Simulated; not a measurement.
## S on W(110): change of the work function

How does S on the hollow site change the work function of W(110) as the layer fills?

Program: an electronic-structure code. Level of theory: plane-wave DFT, PBE, built-in PAW. Results are calculated unless marked as measured.

### Step 1. Set-up

The cell holds 4 atoms: 4 W. Its edges and angles: a = 2.737 Å, b = 2.737 Å, c = 24.703 Å, α = 90.0°, β = 90.0°, γ = 70.5°. Vacuum lies along c.

### Step 2. The clean slab

The bare slab comes first, as the zero from which every change is counted. The two lowest layers are held at bulk places and the upper ones relax. The dipole correction removes the false field that a one-sided slab makes across the periodic vacuum, so each face gets a flat vacuum level of its own.

Contents of input.yaml:

```yaml
crystal:
  lattice:
    - [2.2344574285, -1.58, 0.0]
    - [2.2344574285, 1.58, 0.0]
    - [0.0, 0.0, 24.7033722856]
  atoms:
    - { symbol: W, position: [0.0, 0.0, 0.3643227287] }
    - { symbol: W, position: [0.5, 0.5, 0.4547742429] }
    - { symbol: W, position: [0.0, 0.0, 0.5452257571] }
    - { symbol: W, position: [0.5, 0.5, 0.6356772713] }
kpoints:
  mp_grid: { grid: [12, 12, 1] }
hamiltonian:
  xc: pbe
scf:
  occupations: { method: fermi_dirac, width: 0.1 }
  convergence: { dr2_threshold: 1.0e-08 }
efield:
  axis: 3
  dipole_correction: true
  ramp_position: 0.97
  ramp_width: 0.06
relax:
  f_tol: 0.02
  max_steps: 60
  constraints: [{ sites: [0, 1] }]
output:
  write_potential: true
  write_density: true
  volumetric_format: npy
```

Started as:

```sh
$ dft run input.yaml --threads 4 --pin off --max-ram 16384MiB --backend cpu --events-out ev --progress --plain --runs-dir out
```

Numbers of over 12 decimals in the logs are rounded to 6 here.

The log of the run:

```text
Engine: dft, aarch64-unknown-linux-gnu
Pseudopotentials: kind: paw
Pseudopotential: W, paw, valence charge 14, recommended cutoff 420 eV (normal), W.paw
Functional definition: PBE
  parameter kappa = 0.804
  parameter beta = 0.066725
  exchange = pbe_x(kappa = kappa, mu = beta*pi^2/3)
  correlation = pbe_c(beta = beta)
Crystal: 4 atoms, lattice volume = 174.428 Å³
Basis set: ecut = 420 eV, 3461 PW (Γ), exchange–correlation on 40×40×360 points (8 copies of the dense FFT grid, shifted against one another)
Bands: 34, of which v1, the nominal top of the filled ones, is band 28 counted from 1 (27 counted from 0)
Symmetry: 4 space group operations
k-points: 43 of 144
Non-local potential: W, projectors of the file, l = 0: 3, l = 1: 2, l = 2: 2, l = 3: 1
PAW form: soft (Blöchl's): semilocal exchange-correlation on the pseudo side does not see the compensation charge
PAW one-centre angular grid: W, 590 points (default); XC on 64 Gauss nodes
Initial density: superposition of atomic densities (neutral atoms: chi_scale 0, normalization atom), corrected by the library's trained network
Initial wavefunctions: pseudopotential atomic-orbital guess
Functional: x = pbe(κ = 0.804, μ = 0.219515), c = pbe(β = 0.066725)
SCF iter   1: F=—  HF=-41536.547941 eV  |F-HF|=—  |Δ(HF+E_count)|=         —  Δρ=9.69e-3  dr2=1.99e0  ethr=1.77e-3  p=0.000 e·Å  D=4.83e-14 V/Å  ΔV_dip=-0.00 eV  dr2_dipole=2.75e-7  V_vac-E_F(+/−)=5.06/5.06 eV  ⟨swp⟩=7.9  Hψ=15776  notcnv=0  defer=16
efield: sawtooth ramp at fractional position 0.9700 (set: `efield.ramp_position`, or a place that a band, a saddle search or an elastic batch's reference lends), width 0.0600; the density the first Hamiltonian is built on has a dipole p = 0.000 e·Å; the dipole correction subtracts the counter field D = 4.83e-14 V/Å, which shifts the + side's vacuum level by -0.00 eV against the − side's; the planar-averaged density in the ramp window peaks in size at 1.1e-5 e/Å³
automatic band count: the SCF goes on with 40 bands, as 34 were too few: the levels above may hold too much charge
preconditioner: auto → LDOS  [metal: Δε(μ)=0.044 eV  Ē_g=6.098 eV  σ=0.100 eV  W_gap=0.11  n_scr=16 (ndim 8)  ℏωp=13.8 eV  f_vac=0.562  D(μ)=3.18/eV (n_scr^D=14)  β→1.0]
SCF iter   2: F=—  HF=-41536.463453 eV  |F-HF|=—  |Δ(HF+E_count)|=   8.45e-2  Δρ=3.80e-3  dr2=1.53e-1  ethr=1.77e-3  p=-0.000 e·Å  D=-1.41e-5 V/Å  ΔV_dip=0.00 eV  dr2_dipole=9.41e-8  V_vac-E_F(+/−)=4.91/4.91 eV  ⟨swp⟩=2.0  Hψ=2409  notcnv=0  defer=46
SCF iter   3: F=—  HF=-41536.454051 eV  |F-HF|=—  |Δ(HF+E_count)|=   9.40e-3  Δρ=7.33e-4  dr2=4.77e-3  ethr=2.73e-4  p=-0.000 e·Å  D=-5.84e-6 V/Å  ΔV_dip=0.00 eV  dr2_dipole=2.39e-8  V_vac-E_F(+/−)=4.90/4.90 eV  ⟨swp⟩=1.9  Hψ=2195  notcnv=0  defer=48
SCF iter   4: F=—  HF=-41536.453642 eV  |F-HF|=—  |Δ(HF+E_count)|=   4.09e-4  Δρ=2.26e-4  dr2=2.83e-4  ethr=8.51e-6  p=-0.000 e·Å  D=-2.80e-6 V/Å  ΔV_dip=0.00 eV  dr2_dipole=3.72e-9  V_vac-E_F(+/−)=4.90/4.90 eV  ⟨swp⟩=2.2  Hψ=2210  notcnv=0  defer=48
SCF iter   5: F=—  HF=-41536.453616 eV  |F-HF|=—  |Δ(HF+E_count)|=   2.57e-5  Δρ=8.21e-5  dr2=9.88e-6  ethr=5.05e-7  p=-0.000 e·Å  D=-1.58e-6 V/Å  ΔV_dip=0.00 eV  dr2_dipole=4.44e-10  V_vac-E_F(+/−)=4.90/4.90 eV  ⟨swp⟩=2.8  Hψ=2489  notcnv=0  defer=48
SCF iter   6: F=—  HF=-41536.453677 eV  |F-HF|=—  |Δ(HF+E_count)|=   6.09e-5  Δρ=1.85e-5  dr2=1.78e-6  ethr=1.76e-8  p=-0.000 e·Å  D=-3.96e-7 V/Å  ΔV_dip=0.00 eV  dr2_dipole=1.10e-14  V_vac-E_F(+/−)=4.90/4.90 eV  ⟨swp⟩=3.0  Hψ=2816  notcnv=0  defer=46
SCF iter   7: F=—  HF=-41536.453677 eV  |F-HF|=—  |Δ(HF+E_count)|=   1.78e-7  Δρ=5.89e-6  dr2=9.96e-8  ethr=3.18e-9  p=-0.000 e·Å  D=-1.01e-7 V/Å  ΔV_dip=0.00 eV  dr2_dipole=1.15e-12  V_vac-E_F(+/−)=4.90/4.90 eV  ⟨swp⟩=2.1  Hψ=2209  notcnv=0  defer=46
SCF iter   8: F=—  HF=-41536.453677 eV  |F-HF|=—  |Δ(HF+E_count)|=   1.72e-7  Δρ=2.09e-6  dr2=1.13e-8  ethr=1.79e-11  p=-0.000 e·Å  D=-5.65e-8 V/Å  ΔV_dip=0.00 eV  dr2_dipole=6.97e-14  V_vac-E_F(+/−)=4.90/4.90 eV  ⟨swp⟩=12.3  Hψ=12536  notcnv=0
SCF iter   9: F=-41536.453677 eV  HF=-41536.453677 eV  |F-HF|=2.90e-9  |Δ(HF+E_count)|=   2.45e-9  Δρ=6.34e-7  dr2=1.02e-9  ethr=1.79e-11  p=-0.000 e·Å  D=-1.55e-8 V/Å  ΔV_dip=0.00 eV  dr2_dipole=4.30e-15  V_vac-E_F(+/−)=4.90/4.90 eV  ⟨swp⟩=10.8  Hψ=10717  notcnv=0
SCF 1 converged in 9 iterations: F = -41536.453677 eV  dr2 = 1.02e-9
  greatest PAW one-centre occupation: 1.000 electrons in one spin orbital (limit 2), on the W atom at site 0 (counted from 0), in its partial waves of l = 0
relax step   1: F+E_penalty+E_count = -41536.45367728 eV  Δ(F+E_penalty+E_count) = +0.000e0 eV  max|allowed force component| = 6.535e-1 eV/Å  Δτ_max = 0.0000 Å  (9 SCF iters, accepted)
Bands: 40, of which v1, the nominal top of the filled ones, is band 28 counted from 1 (27 counted from 0)
Initial density: handed on by an earlier stage of this run
Initial wavefunctions: those handed on with the density
iter 1 solved again at ethr=9.58e-4 eV; its pass at ethr=3.10e-3 eV (dr2=5.36e-1 eV) is discarded
SCF iter   1: F=—  HF=-41536.451060 eV  |F-HF|=—  |Δ(HF+E_count)|=         —  Δρ=7.55e-3  dr2=5.51e-1  ethr=9.58e-4  p=-0.000 e·Å  D=-4.98e-7 V/Å  ΔV_dip=0.00 eV  dr2_dipole=8.25e-2  V_vac-E_F(+/−)=4.92/4.92 eV  ⟨swp⟩=1.6  Hψ=6453  notcnv=0  defer=49
efield: sawtooth ramp at fractional position 0.9700 (set: `efield.ramp_position`, or a place that a band, a saddle search or an elastic batch's reference lends), width 0.0600; the density the first Hamiltonian is built on has a dipole p = -0.000 e·Å; the dipole correction subtracts the counter field D = -4.98e-7 V/Å, which shifts the + side's vacuum level by +0.00 eV against the − side's; the planar-averaged density in the ramp window peaks in size at 4.2e-6 e/Å³
preconditioner: auto → LDOS  [metal: Δε(μ)=0.008 eV  Ē_g=6.108 eV  σ=0.100 eV  W_gap=0.02  n_scr=16 (ndim 8)  ℏωp=13.8 eV  f_vac=0.561  D(μ)=3.03/eV (n_scr^D=12)  β→1.0]
SCF iter   2: F=—  HF=-41536.439067 eV  |F-HF|=—  |Δ(HF+E_count)|=   1.20e-2  Δρ=5.12e-3  dr2=1.98e-1  ethr=9.58e-4  p=0.007 e·Å  D=7.37e-3 V/Å  ΔV_dip=-0.18 eV  dr2_dipole=2.51e-3  V_vac-E_F(+/−)=4.72/4.90 eV  ⟨swp⟩=2.7  Hψ=2768  notcnv=0  defer=49
SCF iter   3: F=—  HF=-41536.411540 eV  |F-HF|=—  |Δ(HF+E_count)|=   2.75e-2  Δρ=1.14e-3  dr2=8.39e-3  ethr=3.53e-4  p=0.005 e·Å  D=5.11e-3 V/Å  ΔV_dip=-0.13 eV  dr2_dipole=6.86e-5  V_vac-E_F(+/−)=4.79/4.91 eV  ⟨swp⟩=2.4  Hψ=2949  notcnv=0  defer=49
[...]
SCF iter   4: F=—  HF=-41536.466247 eV  |F-HF|=—  |Δ(HF+E_count)|=   1.02e-3  Δρ=1.79e-4  dr2=1.18e-4  ethr=9.14e-6  p=0.004 e·Å  D=3.68e-3 V/Å  ΔV_dip=-0.09 eV  dr2_dipole=5.74e-7  V_vac-E_F(+/−)=4.81/4.90 eV  ⟨swp⟩=2.5  Hψ=2483  notcnv=0  defer=49
SCF iter   5: F=—  HF=-41536.466260 eV  |F-HF|=—  |Δ(HF+E_count)|=   1.35e-5  Δρ=5.43e-5  dr2=8.97e-6  ethr=2.11e-7  p=0.003 e·Å  D=3.19e-3 V/Å  ΔV_dip=-0.08 eV  dr2_dipole=8.65e-7  V_vac-E_F(+/−)=4.82/4.90 eV  ⟨swp⟩=2.2  Hψ=2723  notcnv=0  defer=49
SCF iter   6: F=—  HF=-41536.466316 eV  |F-HF|=—  |Δ(HF+E_count)|=   5.58e-5  Δρ=1.68e-5  dr2=2.41e-6  ethr=1.60e-8  p=0.003 e·Å  D=2.93e-3 V/Å  ΔV_dip=-0.07 eV  dr2_dipole=2.53e-8  V_vac-E_F(+/−)=4.83/4.90 eV  ⟨swp⟩=2.8  Hψ=3011  notcnv=0  defer=49
SCF iter   7: F=—  HF=-41536.466316 eV  |F-HF|=—  |Δ(HF+E_count)|=   9.87e-8  Δρ=6.68e-6  dr2=1.22e-7  ethr=4.30e-9  p=0.003 e·Å  D=2.81e-3 V/Å  ΔV_dip=-0.07 eV  dr2_dipole=1.60e-9  V_vac-E_F(+/−)=4.83/4.90 eV  ⟨swp⟩=2.0  Hψ=2145  notcnv=0  defer=49
SCF iter   8: F=—  HF=-41536.466316 eV  |F-HF|=—  |Δ(HF+E_count)|=   1.35e-7  Δρ=2.67e-6  dr2=2.96e-8  ethr=2.18e-10  p=0.003 e·Å  D=2.77e-3 V/Å  ΔV_dip=-0.07 eV  dr2_dipole=8.00e-10  V_vac-E_F(+/−)=4.83/4.90 eV  ⟨swp⟩=3.0  Hψ=3071  notcnv=0  defer=49
SCF iter   9: F=-41536.466316 eV  HF=-41536.466316 eV  |F-HF|=3.74e-9  |Δ(HF+E_count)|=   1.98e-8  Δρ=7.34e-7  dr2=1.32e-9  ethr=1.79e-11  p=0.003 e·Å  D=2.76e-3 V/Å  ΔV_dip=-0.07 eV  dr2_dipole=5.96e-13  V_vac-E_F(+/−)=4.83/4.90 eV  ⟨swp⟩=11.1  Hψ=11214  notcnv=0
SCF 3 converged in 9 iterations: F = -41536.466316 eV  dr2 = 1.32e-9
relax step   3: F+E_penalty+E_count = -41536.46631625 eV  Δ(F+E_penalty+E_count) = -1.264e-2 eV  max|allowed force component| = 9.000e-2 eV/Å  Δτ_max = 0.0345 Å  (9 SCF iters, accepted)
SCF iter   1: F=—  HF=-41536.467006 eV  |F-HF|=—  |Δ(HF+E_count)|=         —  Δρ=7.95e-4  dr2=4.51e-3  ethr=1.73e-4  p=0.003 e·Å  D=2.76e-3 V/Å  ΔV_dip=-0.07 eV  dr2_dipole=5.29e-4  V_vac-E_F(+/−)=4.83/4.90 eV  ⟨swp⟩=2.1  Hψ=2956  notcnv=0  defer=49
efield: sawtooth ramp at fractional position 0.9700 (set: `efield.ramp_position`, or a place that a band, a saddle search or an elastic batch's reference lends), width 0.0600; the density the first Hamiltonian is built on has a dipole p = 0.003 e·Å; the dipole correction subtracts the counter field D = 2.76e-3 V/Å, which shifts the + side's vacuum level by -0.07 eV against the − side's; the planar-averaged density in the ramp window peaks in size at 2.5e-6 e/Å³
preconditioner: auto → LDOS  [metal: Δε(μ)=0.042 eV  Ē_g=6.069 eV  σ=0.100 eV  W_gap=0.10  n_scr=16 (ndim 8)  ℏωp=13.8 eV  f_vac=0.561  D(μ)=3.08/eV (n_scr^D=14)  β→1.0]
SCF iter   2: F=—  HF=-41536.466782 eV  |F-HF|=—  |Δ(HF+E_count)|=   2.25e-4  Δρ=3.58e-4  dr2=1.22e-3  ethr=8.05e-6  p=0.002 e·Å  D=2.05e-3 V/Å  ΔV_dip=-0.05 eV  dr2_dipole=4.65e-5  V_vac-E_F(+/−)=4.85/4.90 eV  ⟨swp⟩=2.0  Hψ=2582  notcnv=0  defer=49
SCF iter   3: F=—  HF=-41536.466693 eV  |F-HF|=—  |Δ(HF+E_count)|=   8.84e-5  Δρ=1.37e-4  dr2=1.44e-4  ethr=2.17e-6  p=0.002 e·Å  D=2.31e-3 V/Å  ΔV_dip=-0.06 eV  dr2_dipole=1.26e-5  V_vac-E_F(+/−)=4.84/4.90 eV  ⟨swp⟩=2.0  Hψ=2277  notcnv=0  defer=49
SCF iter   4: F=—  HF=-41536.466668 eV  |F-HF|=—  |Δ(HF+E_count)|=   2.55e-5  Δρ=3.26e-5  dr2=6.82e-6  ethr=2.57e-7  p=0.002 e·Å  D=2.20e-3 V/Å  ΔV_dip=-0.05 eV  dr2_dipole=8.20e-7  V_vac-E_F(+/−)=4.84/4.90 eV  ⟨swp⟩=3.4  Hψ=3097  notcnv=0  defer=49
SCF iter   5: F=—  HF=-41536.466723 eV  |F-HF|=—  |Δ(HF+E_count)|=   5.51e-5  Δρ=1.10e-5  dr2=2.53e-7  ethr=1.22e-8  p=0.002 e·Å  D=2.19e-3 V/Å  ΔV_dip=-0.05 eV  dr2_dipole=5.43e-9  V_vac-E_F(+/−)=4.84/4.90 eV  ⟨swp⟩=2.5  Hψ=2375  notcnv=0  defer=49
SCF iter   6: F=—  HF=-41536.466723 eV  |F-HF|=—  |Δ(HF+E_count)|=   2.64e-7  Δρ=4.53e-6  dr2=3.51e-8  ethr=4.52e-10  p=0.002 e·Å  D=2.20e-3 V/Å  ΔV_dip=-0.05 eV  dr2_dipole=1.68e-10  V_vac-E_F(+/−)=4.84/4.90 eV  ⟨swp⟩=2.8  Hψ=3016  notcnv=0  defer=49
SCF iter   7: F=-41536.466723 eV  HF=-41536.466723 eV  |F-HF|=5.69e-9  |Δ(HF+E_count)|=   7.88e-8  Δρ=1.73e-6  dr2=9.35e-9  ethr=1.79e-11  p=0.002 e·Å  D=2.20e-3 V/Å  ΔV_dip=-0.05 eV  dr2_dipole=1.03e-12  V_vac-E_F(+/−)=4.84/4.90 eV  ⟨swp⟩=11.5  Hψ=11409  notcnv=0
SCF 4 converged in 7 iterations: F = -41536.466723 eV  dr2 = 9.35e-9
relax step   4: F+E_penalty+E_count = -41536.46672319 eV  Δ(F+E_penalty+E_count) = -4.069e-4 eV  max|allowed force component| = 1.129e-2 eV/Å  Δτ_max = 0.0139 Å  (7 SCF iters, accepted)
NSCF: frozen V_eff on 43 k-points
the band table was solved once a step of the walk had ended and its energy, with any forces and stress, was formed, with the checks that follow a solve (9071 applications of the Hamiltonian). They found nothing against the state; the energy, forces and stress were not computed again (output.eigenvalues in the input reference)
WARN: The output density's exchange-correlation potential varies sharply where the density is thin. Do not read a vacuum level from v_tot or v_xc, or from such a field of the output density. On a cell that repeats whose density bears no net charge and no dipole along the vacuum's axis use v_es (v_loc + v_h of the components); under efield.dipole_correction with no amplitude use v_es + v_field, which holds any externa [...]
SCF converged after 7 iterations
Free energy (F): -41536.466723 eV
Harris-Foulkes:  -41536.466723 eV  (|F-HF|=5.69e-9)
Internal energy: -41536.366955 eV  (E = F + TS)
E sigma→0 (E₀):  -41536.416839 eV
Entropy (-TS):   -0.099768 eV (-24.942 meV/atom)
Fermi energy:    5.203880 eV
Dipole field:    D = 0.002197 V/Å  (p = 0.002118 e·Å, saw-weighted, corrected)
Work function:   Φ+ = 4.8447 eV   Φ− = 4.8989 eV
Levels:          The Fermi level and band energies are counted from a zero that moves with the ramp; work functions are not
--- Per-component energies (eV) ---
  E_band       = -1291.057248
  E_kinetic    = 1792.505388
  E_local      = -71121.558076  (includes V_loc(G=0)·N_el)
  E_nonlocal   = 4.576205
  E_hartree    = 34741.224890
  E_xc         = -1063.352008
  E_vxc        = -949.335306  (∫ρ·V_xc dr)
  E_paw        = -34249.938995  (= ΣΔE_a)
  E_vpaw       = -499.704010  (= ΣTr[D̂ρ^β])
  E_aug_tail   = -0.000235  (compensation charges beyond the density's cutoff)
  E_efield     = 0.000002  (sawtooth field / dipole correction)
  E_vefield    = -0.001025  (∫n·V_field dr)
  E_ewald      = 28360.175874
  E_smearing   = -0.099768  (= −TS)
  E_closure    = -0.000000  (closes the sum)
  Σ components = -41536.466723   (vs F -41536.466723, Δ=0.00e0)
--- Forces (eV/Å), atoms counted from 1 ---
  atom   1  W      0.00000000     0.00000000     0.36117714
  atom   2  W      0.00000000    -0.00000000    -0.34159757
  atom   3  W      0.00000000    -0.00000000    -0.00830034
  atom   4  W      0.00000000    -0.00000000    -0.01129449
  max |Σ_I F_I| component: 1.53e-5 eV/Å
--- Band table (eV; the first three rows and the last of 43) ---
  k-point 0: bands = [... 24 lower, 3.7540, 3.7892, 3.9762, 4.5401, 4.8127, 5.7605, 6.0199, 6.9297, ... 8 higher]
  k-point 1: bands = [... 24 lower, 3.5720, 3.7614, 4.1231, 4.4811, 4.8136, 5.3411, 6.2452, 6.7515, ... 8 higher]
  k-point 2: bands = [... 24 lower, 3.3977, 3.5331, 3.9616, 4.3822, 4.9156, 5.2947, 6.6226, 6.6532, ... 8 higher]
  k-point 42: bands = [... 24 lower, 3.7933, 5.7375, 5.8442, 6.2645, 6.3571, 6.8712, 7.2505, 8.8378, ... 8 higher]
--- Relaxed structure (4 steps of the walk, 3 accepted, 0 SCFs on fresh bases) ---
  F+E_penalty+E_count = -41536.46672319 eV   max|allowed force component| = 1.129e-2 eV/Å
  atoms:
    - { symbol: W, position: [0.0, 0.0, 0.3643227287] }
    - { symbol: W, position: [0.5, 0.5, 0.4547742429] }
    - { symbol: W, position: [-6.653931166577865e-19, 6.653931166577865e-19, 0.546759] }
    - { symbol: W, position: [0.5, 0.5, 0.635499] }
```

Elapsed: 29 s, on 4 threads of Arm Neoverse V1, shared host; peak memory 0.58 GiB.

Relaxation path:

| step | energy less that of the first step (eV) | largest force component (eV/Å) |
| --- | --- | --- |
| 1 | 0.0000 | 0.6535 |
| 2 | 0.0440 | 1.3654 |
| 3 | -0.0126 | 0.0900 |
| 4 | -0.0130 | 0.0113 |

Relaxation step 2 was tried and not accepted.

Forces are held to the 4 operations that the run works with; a distortion that breaks them can't arise in this run.

The atoms that moved most (Å):

| atom | dx | dy | dz | length |
| --- | --- | --- | --- | --- |
| W3 | 0.000 | 0.000 | 0.038 | 0.038 |

Final coordinates:

```xyz
4
Lattice="2.2345 -1.5800 0.0000 2.2345 1.5800 0.0000 0.0000 0.0000 24.7034" Properties=species:S:1:pos:R:3
W     0.0000    0.0000    9.0000
W     2.2345    0.0000   11.2345
W     0.0000    0.0000   13.5068
W     2.2345    0.0000   15.6990
```

Numbers from this step:

| Property | Result |
| --- | --- |
| energy at zero smearing | -41536.4168 eV |
| work function, upper face | 4.845 eV |
| work function, lower face | 4.899 eV |
| dipole along the normal | 0.002118 e·Å |
| step between the vacuum levels | -0.05428 eV |

Running mean over 2.234 Å of the planar mean; the ramp of the sawtooth is left out. The electron's electrostatic potential energy less the Fermi level by z:

| z (Å) | electron's electrostatic potential energy less the Fermi level (eV) |
| --- | --- |
| 3.5 | 4.90 |
| 4.0 | 4.90 |
| 4.5 | 4.90 |
| 5.0 | 4.89 |
| 5.5 | 4.86 |
| 6.0 | 4.75 |
| 6.5 | 4.41 |
| 7.0 | 3.30 |
| 7.5 | -0.135 |
| 8.0 | -5.75 |
| 8.5 | -10.5 |
| 9.0 | -12.2 |
| 9.5 | -12.5 |
| 10.0 | -12.6 |
| 10.5 | -12.7 |
| 11.0 | -12.7 |
| 11.5 | -12.7 |
| 12.0 | -12.5 |
| 12.5 | -12.4 |
| 13.0 | -12.6 |
| 13.5 | -12.8 |
| 14.0 | -13.0 |
| 14.5 | -13.1 |
| 15.0 | -12.9 |
| 15.5 | -12.5 |
| 16.0 | -11.5 |
| 16.5 | -7.95 |
| 17.0 | -2.27 |
| 17.5 | 2.24 |
| 18.0 | 4.06 |
| 18.5 | 4.61 |
| 19.0 | 4.78 |
| 19.5 | 4.82 |
| 20.0 | 4.84 |
| 20.5 | 4.84 |
| 21.0 | 4.84 |
| 21.5 | 4.84 |

The relaxation took 4 steps and lowered the energy by 0.013 eV; the largest force on the free atoms ends at 0.011 eV/Å.

The work function of the upper face is 4.84 eV.

(Part 1 of 4 ends here.)

[Logs are printed without paths, hosts, clocks, repeated set-up lines and the standing remarks that a program may print on its own settings, such as how far it seeks lower states.]

[Hosts, paths, dates, database ids (printed as entryN), source tags and the programs' standing remarks are cut or masked in the printed files.]

[Maps of the electrostatic potential energy from the program leave out the sawtooth potential of an applied field or a dipole correction, so their vacuum need not be flat; planar profiles and work functions include it.]
